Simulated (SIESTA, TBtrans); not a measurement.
# Green-function transport: 4 layers of Ni in Cu(100), on the host's in-plane sites (relaxed at zero bias, lead layers held)

Which level of theory is enough for the transmission of 4 layers of Ni in Cu(100), on the host's in-plane sites (relaxed at zero bias, lead layers held)? The current runs along the third cell vector; the first and last atoms are layers of the leads.

Program: SIESTA 5.4.2 and TBtrans 5.4.2. Level of theory: PBE, numerical atomic orbitals (DZP), PseudoDojo norm-conserving files converted to PSML; other levels are named step by step, in the first sound run; inputs show where later runs differ. Results are calculated unless marked as measured.

In doubt: a PseudoDojo file used here is known to give poor structures and forces, which bears on pressures, cells, forces and phonons.

### Step 1. Set-up

The cell holds 16 atoms: 12 Cu and 4 Ni. Cell: a = 2.574 Å, b = 2.574 Å, c = 28.423 Å, α = 90.0°, β = 90.0°, γ = 90.0°. Regions: left electrode layer, 4 atoms (4 Cu); scattering region, 8 atoms (4 Cu and 4 Ni); right electrode layer, 4 atoms (4 Cu). The structure's axis is c.

### Step 2. Relaxing the channel

The cell was put together by a script, and a conductance hangs on how the channel binds, so the channel relaxes first, in a cell of fixed length. The input lists the atoms that are held; the electrode layers are among them, since they must match the electrode run.

Input file RELAX.fdf:

```
SystemLabel RELAX
NumberOfAtoms 16
NumberOfSpecies 2
%block ChemicalSpeciesLabel
  1 29 Cu
  2 28 Ni
%endblock ChemicalSpeciesLabel
LatticeConstant 1.0 Ang
%block LatticeVectors
  2.573869 0.000000 0.000000
  0.000000 2.573869 0.000000
  0.000000 0.000000 28.423475
%endblock LatticeVectors
AtomicCoordinatesFormat Ang
%block AtomicCoordinatesAndAtomicSpecies
  0.000000 0.000000 0.910000 1
  1.286934 1.286934 2.730000 1
  0.000000 0.000000 4.550000 1
  1.286934 1.286934 6.370000 1
  0.000000 0.000000 8.190000 1
  1.286934 1.286934 10.010000 1
  0.000000 0.000000 11.742934 2
  1.286934 1.286934 13.388803 2
  0.000000 0.000000 15.034672 2
  1.286934 1.286934 16.680541 2
  0.000000 0.000000 18.413475 1
  1.286934 1.286934 20.233475 1
  0.000000 0.000000 22.053475 1
  1.286934 1.286934 23.873475 1
  0.000000 0.000000 25.693475 1
  1.286934 1.286934 27.513475 1
%endblock AtomicCoordinatesAndAtomicSpecies
%block DM.InitSpin
  7 0.70
  8 0.70
  9 0.70
  10 0.70
%endblock DM.InitSpin
XC.Functional GGA
XC.Authors PBE
PAO.BasisSize DZP
PAO.EnergyShift 0.01 Ry
PAO.SplitNorm 0.15
Mesh.Cutoff 200 Ry
ElectronicTemperature 1200 K
Spin polarized
MaxSCFIterations 100
SCF.MustConverge false
SCF.DM.Tolerance 0.001
SCF.H.Tolerance 0.01 eV
SCF.Mixer.Method Pulay
SCF.Mixer.Weight 0.1
SCF.Mixer.History 8
WriteMullikenPop 1
%block kgrid.MonkhorstPack
  4 0 0 0.0
  0 4 0 0.0
  0 0 1 0.0
%endblock kgrid.MonkhorstPack
Diag.ParallelOverK true
MD.TypeOfRun Broyden
MD.Steps 14
MD.MaxForceTol 0.1 eV/Ang
MD.MaxDispl 0.15 Ang
Geometry.Must.Converge false
WriteForces true
WriteMDXmol true
%block Geometry.Constraints
  atom [1 -- 4]
  atom [13 -- 16]
%endblock Geometry.Constraints
```

Launch:

```
> OMP_NUM_THREADS=1 mpirun -n 4 siesta RELAX.fdf > relax.out
```

Log:

```text
[set-up: chosen lines alone; mixer, timer, moment and ruler lines and repeats of a warning are left out throughout]
                           *  WELCOME TO SIESTA  *
reinit: Reading from file RELAX.fdf
reinit: System Label: RELAX
Semicore shell(s) with  8 electrons included in the valence for Cu
Semicore shell(s) with  8 electrons included in the valence for Ni
%block PAO.Basis                 # Define Basis set
# WARNING: This information might be incomplete!
Cu                    5                    # Species label, number of l-shells
 n=3   0   1                         # n, l, Nzeta
   2.152
   1.000
 n=4   0   2                         # n, l, Nzeta
   6.292      4.520
   1.000      1.000
 n=3   1   1                         # n, l, Nzeta
   2.384
   1.000
 n=4   1   1                         # n, l, Nzeta
   6.292
   1.000
 n=3   2   2                         # n, l, Nzeta
   4.057      2.474
   1.000      1.000
Ni                    5                    # Species label, number of l-shells
 n=3   0   1                         # n, l, Nzeta
   2.208
   1.000
 n=4   0   2                         # n, l, Nzeta
   6.167      4.453
   1.000      1.000
 n=3   1   1                         # n, l, Nzeta
   2.442
   1.000
 n=4   1   1                         # n, l, Nzeta
   6.167
   1.000
 n=3   2   2                         # n, l, Nzeta
   3.774      2.322
   1.000      1.000
%endblock PAO.Basis
siesta: System type = bulk
initatomlists: Number of atoms, orbitals, and projectors:     16   304   288
redata: Spin configuration                          = collinear
redata: Mesh Cutoff                                 =   200.0000 Ry
redata: Max. number of SCF Iter                     =      100
Total number of electrons:   300.000000
siesta: k-grid: Number of k-points = 11
  [ 1 -- 4 ]
  [ 13 -- 16 ]
                        Begin Broyden opt. move =      0
Attempting to read DM from file... Failed...
InitMesh: MESH = 24 x 24 x 250 = 144000
InitMesh: Mesh cutoff (required, used) =   200.000   213.810 Ry
[...]
iscf     Eharris(eV)        E_KS(eV)     FreeEng(eV)     dDmax    Ef(eV) dHmax(eV)
   scf:    1   -72933.177785   -77764.569994   -77765.529272  1.238709  3.335071448.691914
   scf:    2   473398.612473    92843.156978    92843.066895 33.791958  5.841260**********
   scf:    3  -118708.377904   -70332.968973   -70333.220745 34.195004  3.973643**********
   scf:    4   -81462.455572   -79623.190916   -79623.757810  1.255408  1.168641204.129300
   scf:    5   -79328.232671   -79987.565879   -79988.021728  0.617184  0.421024 92.459664
   scf:    6   -80113.960011   -80078.203764   -80078.579373  0.187872 -0.477790 84.253635
   scf:    7   -79749.370287   -80058.238295   -80058.662861  0.193222 -1.050864107.567019
   scf:    8   -80020.043252   -80137.975185   -80138.330970  0.149344 -1.533980 42.309893
   scf:    9   -80152.953810   -80155.887191   -80156.217628  0.051671 -1.396734  8.216899
   scf:   10   -80144.673559   -80153.128388   -80153.460691  0.035319 -1.523716 20.015363
   scf:   11   -80158.002091   -80156.309418   -80156.640667  0.016294 -1.502842  9.805179
   scf:   12   -80156.629959   -80156.534826   -80156.866493  0.007517 -1.505108  7.532129
[... 41 or more further cycles, with the geometry moves between them ...]
   scf:    3   -94678.773562   -80016.367887   -80016.678937122.871210 -1.875107126.576213
   scf:    4   -80200.976202   -80138.765124   -80139.110088  0.095635 -1.722740 45.350864
   scf:    5   -80151.530340   -80145.796609   -80146.133516  0.015220 -1.698374 35.672054
   scf:    6   -80154.799878   -80150.656461   -80150.986804  0.011631 -1.673090 26.314758
   scf:    7   -80157.082795   -80154.231305   -80154.558137  0.009201 -1.641215 18.266684
   scf:    8   -80157.543134   -80156.123686   -80156.450827  0.007440 -1.614921 10.811843
   scf:    9   -80156.831675   -80156.496873   -80156.824556  0.001706 -1.607508  8.783138
   scf:   10   -80157.192504   -80157.218921   -80157.552282  0.006408 -1.576308  0.232467
   scf:   11   -80157.220297   -80157.220593   -80157.553056  0.001075 -1.575993  0.161114
   scf:   12   -80157.219978   -80157.220507   -80157.553321  0.000660 -1.574540  0.078529
   scf:   13   -80157.220563   -80157.220582   -80157.553358  0.000225 -1.574636  0.042067
   scf:   14   -80157.220595   -80157.220599   -80157.553387  0.000327 -1.574287  0.005266
SCF Convergence by DM+H criterion
max |DM_out - DM_in|         :     0.0003270845
max |H_out - H_in|      (eV) :     0.0052657413
SCF cycle converged after 14 iterations
[...]
siesta: E_KS(eV) =           -80157.2206
[...]
Max    0.076158    constrained
[...]
outcoor: Relaxed atomic coordinates (Ang):
[...]
siesta: Final energy (eV):
siesta:  Band Struct. =  -11079.227628
siesta:       Kinetic =   37004.797450
siesta:       Hartree =   23848.332598
siesta:         Edftu =       0.000000
siesta:       Eso     =       0.000000
siesta:    Ext. field =       0.000000
siesta:         Exch. =   -9439.869709
siesta:         Corr. =    -503.851321
siesta:     Bulk bias =       0.000000
siesta:   Exch.-corr. =   -9943.721030
siesta:  Ion-electron =  -85493.486111
siesta:       Ion-ion =  -45573.143506
siesta:       Ekinion =       0.000000
siesta: D3 dispersion =       0.000000
siesta:         Total =  -80157.220599
siesta:         Fermi =      -1.574287
[...]
WARNING: BASIS_ENTHALPY and BASIS_HARRIS_ENTHALPY files are deprecated. They will be removed in future releases.
[...]
Mulliken Atomic Populations:
Atom #   charge [q] valence [e]      Sz [e]  Species
     1    -0.000053   19.000053    0.003121  Cu
     2     0.000001   18.999999    0.003549  Cu
     3     0.000397   18.999603    0.002641  Cu
     4     0.000440   18.999560   -0.000137  Cu
     5     0.013485   18.986515   -0.006689  Cu
     6    -0.158452   19.158452   -0.033261  Cu
     7     0.157299   17.842701    0.406138  Ni
     8    -0.013079   18.013079    0.584175  Ni
     9    -0.013020   18.013020    0.584160  Ni
    10     0.157146   17.842854    0.406081  Ni
    11    -0.158488   19.158488   -0.033255  Cu
    12     0.013522   18.986478   -0.006691  Cu
    13     0.000466   18.999534   -0.000137  Cu
    14     0.000390   18.999610    0.002642  Cu
    15    -0.000001   19.000001    0.003550  Cu
    16    -0.000054   19.000054    0.003120  Cu
-------------------------------------------
 Total     0.000000                1.919008
[...]
Job completed
Job completed
```

Run time: 1.8 min. Hardware: 4 MPI ranks of Intel Xeon Platinum 8488C (Sapphire Rapids), shared host; peak memory 0.89 GiB.

Step by step:

| step | energy less that of the first step (eV) |
| --- | --- |
| 1 | 0.0000 |
| 2 | -0.0019 |
| 3 | 0.0007 |

The atoms that moved most (Å):

```
atom     dx     dy      dz  length
 Cu6  0.000  0.000  -0.031   0.031
Cu11  0.000  0.000   0.031   0.031
 Ni9  0.000  0.000   0.006   0.006
 Ni8  0.000  0.000  -0.005   0.005
```

The relaxed structure:

```xyz
16
Lattice="2.5739 0.0000 0.0000 0.0000 2.5739 0.0000 0.0000 0.0000 28.4235" Properties=species:S:1:pos:R:3 pbc="T T T"
Cu    0.0000    0.0000    0.9100
Cu    1.2869    1.2869    2.7300
Cu    0.0000    0.0000    4.5500
Cu    1.2869    1.2869    6.3700
Cu    0.0000    0.0000    8.1918
Cu    1.2869    1.2869    9.9786
Ni    0.0000    0.0000   11.7383
Ni    1.2869    1.2869   13.3836
Ni    0.0000    0.0000   15.0403
Ni    1.2869    1.2869   16.6854
Cu    0.0000    0.0000   18.4448
Cu    1.2869    1.2869   20.2316
Cu    0.0000    0.0000   22.0535
Cu    1.2869    1.2869   23.8735
Cu    0.0000    0.0000   25.6935
Cu    1.2869    1.2869   27.5135
```

This step gave:

| Quantity | Value |
| --- | --- |
| free energy | -80157.5534 eV |
| Fermi energy | -1.574 eV |
| orbitals | 304 |
| largest force component on a free atom | 0.07616 eV/Å |
| geometry steps | 4 |

Mulliken moment by atom:

```
atom  Mulliken moment (μB)
 Cu1                 0.004
 Cu2                 0.004
 Cu3                 0.003
 Cu4                 0.000
 Cu5                -0.007
 Cu6                -0.033
 Ni7                 0.406
 Ni8                 0.585
 Ni9                 0.585
Ni10                 0.406
Cu11                -0.033
Cu12                -0.007
Cu13                 0.000
Cu14                 0.003
Cu15                 0.004
Cu16                 0.004
```

The path lists 3 of the run's 4 geometries; the energy of the last one is missing from the table. From the first geometry to the last the energy changes by -0.00900 eV.

### Step 3. The electrode

This step: PBE, numerical atomic orbitals (DZP), PseudoDojo norm-conserving files converted to PSML; periodic bulk run (SIESTA 5.4.2).

System of this step: principal layer of the lead. The cell holds 4 atoms: 4 Cu. Cell: a = 2.574 Å, b = 2.574 Å, c = 7.280 Å, α = 90.0°, β = 90.0°, γ = 90.0°. The structure's axis is c.

The half-infinite leads enter through self-energies, which come from the Hamiltonian of one bulk principal layer. This run also gives the lead's Fermi level, to which the junction is matched.

Input file ELEC.fdf:

```
SystemLabel ELEC
NumberOfAtoms 4
NumberOfSpecies 2
%block ChemicalSpeciesLabel
  1 29 Cu
  2 28 Ni
%endblock ChemicalSpeciesLabel
LatticeConstant 1.0 Ang
%block LatticeVectors
  2.573869 0.000000 0.000000
  0.000000 2.573869 0.000000
  0.000000 0.000000 7.280000
%endblock LatticeVectors
AtomicCoordinatesFormat Ang
%block AtomicCoordinatesAndAtomicSpecies
  0.000000 0.000000 0.910000 1
  1.286934 1.286934 2.730000 1
  0.000000 0.000000 4.550000 1
  1.286934 1.286934 6.370000 1
%endblock AtomicCoordinatesAndAtomicSpecies
%block DM.InitSpin
%endblock DM.InitSpin
XC.Functional GGA
XC.Authors PBE
PAO.BasisSize DZP
PAO.EnergyShift 0.01 Ry
PAO.SplitNorm 0.15
Mesh.Cutoff 300 Ry
ElectronicTemperature 300 K
Spin polarized
MaxSCFIterations 200
SCF.MustConverge true
SCF.DM.Tolerance 0.0001
SCF.H.Tolerance 0.001 eV
SCF.Mixer.Method Pulay
SCF.Mixer.Weight 0.05
SCF.Mixer.History 10
WriteMullikenPop 1
%block kgrid.MonkhorstPack
  10 0 0 0.0
  0 10 0 0.0
  0 0 14 0.0
%endblock kgrid.MonkhorstPack
Diag.ParallelOverK true
TS.HS.Save true
TS.DE.Save true
```

Launch:

```
> OMP_NUM_THREADS=1 mpirun -n 4 siesta ELEC.fdf > periodic.lead.out
```

Log:

```text
[set-up: chosen lines alone; mixer, timer, moment and ruler lines and repeats of a warning are left out throughout]
                           *  WELCOME TO SIESTA  *
reinit: Reading from file ELEC.fdf
*** WARNING:  FDF module: fdf_read: block DM.InitSpin is empty...
reinit: System Label: ELEC
Semicore shell(s) with  8 electrons included in the valence for Cu
Semicore shell(s) with  8 electrons included in the valence for Ni
%block PAO.Basis                 # Define Basis set
# WARNING: This information might be incomplete!
Cu                    5                    # Species label, number of l-shells
 n=3   0   1                         # n, l, Nzeta
   2.152
   1.000
 n=4   0   2                         # n, l, Nzeta
   6.292      4.520
   1.000      1.000
 n=3   1   1                         # n, l, Nzeta
   2.384
   1.000
 n=4   1   1                         # n, l, Nzeta
   6.292
   1.000
 n=3   2   2                         # n, l, Nzeta
   4.057      2.474
   1.000      1.000
Ni                    5                    # Species label, number of l-shells
 n=3   0   1                         # n, l, Nzeta
   2.208
   1.000
 n=4   0   2                         # n, l, Nzeta
   6.167      4.453
   1.000      1.000
 n=3   1   1                         # n, l, Nzeta
   2.442
   1.000
 n=4   1   1                         # n, l, Nzeta
   6.167
   1.000
 n=3   2   2                         # n, l, Nzeta
   3.774      2.322
   1.000      1.000
%endblock PAO.Basis
siesta: System type = bulk
initatomlists: Number of atoms, orbitals, and projectors:      4    76    72
redata: Spin configuration                          = collinear
redata: Mesh Cutoff                                 =   300.0000 Ry
redata: Max. number of SCF Iter                     =      200
Total number of electrons:    76.000000
siesta: k-grid: Number of k-points = 760
Attempting to read DM from file... Failed...
InitMesh: MESH = 30 x 30 x 80 = 72000
InitMesh: Mesh cutoff (required, used) =   300.000   333.748 Ry
[...]
iscf     Eharris(eV)        E_KS(eV)     FreeEng(eV)     dDmax    Ef(eV) dHmax(eV)
   scf:    1   -20458.985975   -20577.881684   -20577.889030  0.927116  3.746215 26.729476
   scf:    2   -20609.999254   -20594.457319   -20594.463730  0.179777  2.907721 22.420619
   scf:    3   -20644.184791   -20633.299508   -20633.303288  0.623145 -0.864593  0.222899
   scf:    4   -20633.321979   -20633.315168   -20633.318667  0.010739 -0.843654  0.258541
   scf:    5   -20633.312623   -20633.315397   -20633.318453  0.031576 -1.021908  0.202466
   scf:    6   -20633.315834   -20633.317988   -20633.321315  0.011769 -1.014779  0.039898
   scf:    7   -20633.319213   -20633.318678   -20633.321918  0.006318 -1.051118  0.033907
mix: Pulay -- inversion failed, > SVD [rank/size] 4 / 6
   scf:    8   -20633.318842   -20633.318786   -20633.322004  0.000553 -1.045868  0.001051
   scf:    9   -20633.318790   -20633.318788   -20633.322004  0.000086 -1.046088  0.000132
SCF Convergence by DM+H criterion
max |DM_out - DM_in|         :     0.0000864785
max |H_out - H_in|      (eV) :     0.0001318019
SCF cycle converged after 9 iterations
[...]
siesta: E_KS(eV) =           -20633.3188
[...]
Max    0.000013    constrained
[...]
siesta: Final energy (eV):
siesta:  Band Struct. =   -2792.903386
siesta:       Kinetic =    9460.153675
siesta:       Hartree =    6201.594819
siesta:         Edftu =       0.000000
siesta:       Eso     =       0.000000
siesta:    Ext. field =       0.000000
siesta:         Exch. =   -2409.182096
siesta:         Corr. =    -127.742722
siesta:     Bulk bias =       0.000000
siesta:   Exch.-corr. =   -2536.924819
siesta:  Ion-electron =  -22032.941791
siesta:       Ion-ion =  -11725.200671
siesta:       Ekinion =       0.000000
siesta: D3 dispersion =       0.000000
siesta:         Total =  -20633.318788
siesta:         Fermi =      -1.046088
[...]
WARNING: BASIS_ENTHALPY and BASIS_HARRIS_ENTHALPY files are deprecated. They will be removed in future releases.
[...]
Mulliken Atomic Populations:
Atom #   charge [q] valence [e]      Sz [e]  Species
     1    -0.000001   19.000001    0.000000  Cu
     2     0.000001   18.999999    0.000000  Cu
     3    -0.000001   19.000001    0.000000  Cu
     4     0.000001   18.999999    0.000000  Cu
-------------------------------------------
 Total    -0.000000                0.000000
[...]
Job completed
Job completed
```

The job ended after 31 s (4 MPI ranks; peak memory 0.76 GiB).

This step gave:

```yaml
free_energy: -20633.3220 eV
fermi_energy: -1.046 eV
orbitals: 76
largest_coupling_past_the_next_principal_layer: 0 eV
```

The Mulliken moment vanishes on all atoms.

SIESTA lists orbital radii in bohr. The longest on the lead's atoms, 6.29 bohr, is 3.33 Å, so two such orbitals overlap up to 6.66 Å; the nearest atoms of layers two apart are 9.28 Å apart. The projectors of the pseudopotentials let the Hamiltonian reach a little farther than the overlap.

The open system couples each principal layer to its neighbours alone. The stored Hamiltonian has no element past the next layer.

[end of part 1 of 3]

[Logs are printed without paths, hosts, clocks, repeated set-up lines and the standing remarks that a program may print on its own settings, such as how far it seeks lower states.]

[Hosts, paths, dates, database ids (printed as entryN), source tags and the programs' standing remarks are cut or masked in the printed files.]

[The hand estimate by Mott's formula is printed only where it lies within 25 % of the full integral.]
